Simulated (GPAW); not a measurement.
# BiB (honeycomb monolayer): G0W0 with GPAW, start to end, part 2 of 2

Wanted: ground state, empty states, screening and self-energy for BiB (honeycomb monolayer).

GPAW 26.7.0; PBE and many-body steps on it, plane waves. Known limits of the many-body steps: not at the basis limit; model gap, bands may invert with spin-orbit coupling; no spin-orbit coupling.

So far. Step 4 (Bands along the symmetry lines): The gap is 0.489 eV, as in the run before at this level. Step 5 (Empty states on the mesh, 6×6×1 mesh, 250 bands): On this mesh the gap is 0.489 eV.

**6. Screening and self-energy, 6×6×1 mesh, 111 bands, screening to 48 eV**

G0W0 replaces the xc potential by the self-energy, built once from these orbitals. Only a window of levels is corrected, while the sums run over the empty bands that the input names.

This step: G0W0 on PBE, plane waves, PAW.

Input file run.py:

```python
import json
import numpy as np
from gpaw.mpi import world
from gpaw.response.g0w0 import G0W0

gw = G0W0('full.gpw',
    filename='gw',
    kpts=[0, 4],
    bands=(7, 11),
    ecut=48,
    nbands=111,
    truncation='2D',
    integrate_gamma='sphere',
    q0_correction=True,
    frequencies={'type': 'nonlinear', 'domega0': 0.15, 'omega2': 15.0},
    eta=0.1,
    nblocksmax=True)
gw.calculate()
res = {mode: {k: v for k, v in r.items() if k != 'sigma_eskwn'}
       for mode, r in gw.all_results.items()}

if world.rank == 0:
    with open('result.json', 'w') as f:
        json.dump(res, f, default=lambda x: x.tolist())
```

Command:

```
mpirun -n 4 gpaw python run.py
```

Numbers of over 12 decimals in the logs are rounded to 6 here.

Output:

```text
Using integrator: PointIntegrator
NonLinearFrequencyDescriptor(from 0.000 to 68.588 eV, 159 points)
Nonperiodic BCs:  [False False  True]
Using integrator: PointIntegrator
NonLinearFrequencyDescriptor(from 0.000 to 68.588 eV, 159 points)
Nonperiodic BCs:  [False False  True]
Applying analytical 2D correction to W:
    Evaluating Gamma point contribution to W on a 19x19x1 grid
  ___  _ _ _
 |   || | | |
 | | || | | |
 |__ ||_____|
 |___|

BZ k-points: Symmetries present (total): 6

  [... matrices ...]
36 k-points: 6 x 6 x 1 Monkhorst-Pack grid + [1/12,1/12,0.000000]
7 k-points in the irreducible part of the Brillouin zone
       k-points in crystal coordinates                weights
   0:     0.00000000    0.00000000    0.00000000          1/36
   1:     0.16666667    0.00000000    0.00000000          6/36
   2:     0.33333333   -0.16666667    0.00000000          6/36
   3:     0.33333333    0.00000000    0.00000000          6/36
   4:     0.33333333    0.33333333    0.00000000          2/36
   5:     0.50000000    0.33333333    0.00000000         12/36
   6:     0.50000000    0.50000000    0.00000000          3/36

Distributing spins, k-points and bands (1 x 2 x 4) over 1 process
Number of blocks: 4

Quasi particle states:
k-points (IBZ indices): [0, 4]
Band range: (7, 11)
  [... matrices ...]
Computational parameters:
Plane wave cut-off: 48 eV
Number of bands: 111
Coulomb cutoff: 2D
Broadening: 0.1 eV

fxc modes: GW
Kernel: RPA
Using full-frequency real axis integration
Summing all q:

Calculating screened Coulomb potential
2D Coulomb truncation
NonLinearFrequencyDescriptor(from 0.000 to 68.588 eV, 159 points)
Removing empty qpoint cache files...

Calculating chi0 body with:
    Ground state adapter containing:
    Number of spins: 1
    Number of kpoints: 36
    Number of irreducible kpoints: 7
    Number of completely occupied states: 9
    Number of partially occupied states: 9
    Occupied states memory: 5.537109375 M / cpu

    Linear response parametrization:
    q_c: [1.3877787807814457e-17, 1.3877787807814457e-17, 0.0]
    Number of frequency points: 159
    Planewave cutoff: 48.0
    Number of bands: 111
    Number of planewaves: 109
    Broadening (eta): 0.1
    comm.size: 4
    kncomm.size: 1
    blockcomm.size: 4

    Memory estimate of potentially large arrays:
        chi0_wGG: 7.206264 M / cpu
Integrating chi0 body.

Symmetries of q_c:
    Direct symmetries (Uq -> q): 6
    Indirect symmetries (TUq -> q): 6
In total 12 allowed symmetries.

  [... matrices ...]
7 groups of equivalent kpoints. 80.555556% reduction.

Integral kind: spectral function
Integrating chi0 head and wings.

Symmetries of q_c:
    Direct symmetries (Uq -> q): 6
    Indirect symmetries (TUq -> q): 6
In total 12 allowed symmetries.

  [... matrices ...]
7 groups of equivalent kpoints. 80.555556% reduction.

Integral kind: spectral function wings

Calculating chi0 body with:
    Ground state adapter containing:
    Number of spins: 1
    Number of kpoints: 36
    Number of irreducible kpoints: 7
    Number of completely occupied states: 9
    Number of partially occupied states: 9
[... the further q-points ...]

Results:
f:      Occupation numbers
eps:     KS-eigenvalues [eV]
vxc:     KS vxc [eV]
exx:     Exact exchange [eV]
sigma:   Self-energies [eV]
dsigma:  Self-energy derivatives
Z:       Renormalization factors
qp:      QP-energies [eV]

k-point 0 (0): (0.000, 0.000, 0.000)                GW
band       f     eps     vxc     exx   sigma  dsigma       Z      qp
                                                                   GW
   7   1.000  -1.921 -14.379 -15.678   1.259  -0.557   0.642  -1.946
   8   1.000  -1.920 -14.379 -15.678   1.259  -0.557   0.642  -1.946
   9   0.000  -0.525 -15.079 -11.001  -2.815  -0.609   0.622   0.260
  10   0.000   1.294  -5.920  -2.895  -2.934  -0.562   0.640   1.352

k-point 1 (4): (0.333, 0.333, 0.000)                GW
band       f     eps     vxc     exx   sigma  dsigma       Z      qp
                                                                   GW
   7   1.000  -5.735 -12.041 -15.167   2.834  -0.851   0.540  -5.892
   8   1.000  -1.442 -11.930 -12.597   0.476  -0.562   0.640  -1.564
   9   0.000  -0.953 -10.719  -7.513  -2.667  -0.663   0.601  -0.630
  10   0.000   3.555 -13.325  -7.403  -4.610  -0.480   0.676   4.442
```

Wall time 52 s (4 MPI ranks of Arm Neoverse V1, shared host); peak memory 1.5 GiB; 3.5 min of CPU time.

Numbers from this step:

| Item | Value |
| --- | --- |
| G0W0 gap on the points computed | 0.9347 eV |
| least direct G0W0 gap on the computed points | 0.9347 eV |
| Z at the valence top | 0.6401 |
| Z at the conduction bottom | 0.6013 |
| starting gap on the mesh | 0.4888 eV |
| k of the valence top | 0.3333, 0.3333, 0 |
| k of the conduction bottom | 0.3333, 0.3333, 0 |

The gap on the mesh goes from 0.49 eV to 0.93 eV, a correction of +0.45 eV.

Limits: finite bands, cutoff and mesh; model gap, bands may invert with spin-orbit coupling; no spin-orbit coupling. v1 is the top filled band, c1 the lowest empty one. Levels before and after the correction, in eV, zero at the valence-band top of each column:

```csv
,conduction bottom,valence top
Kohn-Sham,0.49,0.00
G0W0,0.93,0.00
```

```csv
,level,energy (eV)
Kohn-Sham,(0.333 0.333 0) v2,-4.293
Kohn-Sham,(0.333 0.333 0) v1,0.000
Kohn-Sham,(0.333 0.333 0) c1,0.489
Kohn-Sham,(0.333 0.333 0) c2,4.997
G0W0,(0.333 0.333 0) v2,-4.328
G0W0,(0.333 0.333 0) v1,0.000
G0W0,(0.333 0.333 0) c1,0.935
G0W0,(0.333 0.333 0) c2,6.006
```

**7. Where the time went**

Times are wall times on 4 MPI ranks of Arm Neoverse V1, shared host, good to a factor of about two.

```csv
step,time,share,memory (GiB)
relaxation,50 s,19 %,1.1
ground state,9 s,3 %,0.82
bands along the symmetry lines,12 s,5 %,0.88
empty states on the mesh,2.4 min,54 %,1.3
screening and self-energy,52 s,19 %,1.5
```

**8. Outcome**

* PBE gap: 0.49 eV, direct
* G0W0 gap on the mesh: 0.93 eV
* GW settings: 6×6×1 mesh, 111 bands, screening to 48 eV, full frequency, Hilbert transform
* known limits: not at the basis limit; model gap, bands may invert with spin-orbit coupling; no spin-orbit coupling

**Reading.** G0W0 moves the gap on the mesh from 0.49 eV to 0.93 eV (+0.45 eV), with Z of 0.64 and 0.60 at the edges. Only 2 of the mesh's irreducible points were corrected, so a valley elsewhere could overtake. The dearest step here is «empty states on the mesh». Bands and cutoff are finite, so the gap is not at the basis limit. The miss can reach some tenths of an eV and take either sign; the mesh is an error of its own. These stock PAW sets were not made for GW. In the G0W0 run levels were corrected at 2 k points alone, so a gap called «on the mesh» is the least over those, and an edge elsewhere would be missed. Where an edge is built on 6p states of lead, bismuth or thallium, scalar-relativistic gaps usually stand too wide, by a few tenths to over one eV. With atoms this heavy and so narrow a gap, spin-orbit coupling can invert the bands. These scalar-relativistic gaps are then model values, not to be set against experiment, and a spin-orbit change taken from DFT can't simply be added.

[Paths, hosts, dates, memory and timing lines, banners, echoed tables and standing remarks are left out of the program output.]

[Logs are printed without paths, hosts, clocks, repeated set-up lines and the standing remarks that a program may print on its own settings, such as how far it seeks lower states.]

[Runs of the session that timed out or met a known fault of the program may be left out.]

[Hosts, paths, dates, database ids (printed as entryN), source tags and the programs' standing remarks are cut or masked in the printed files.]
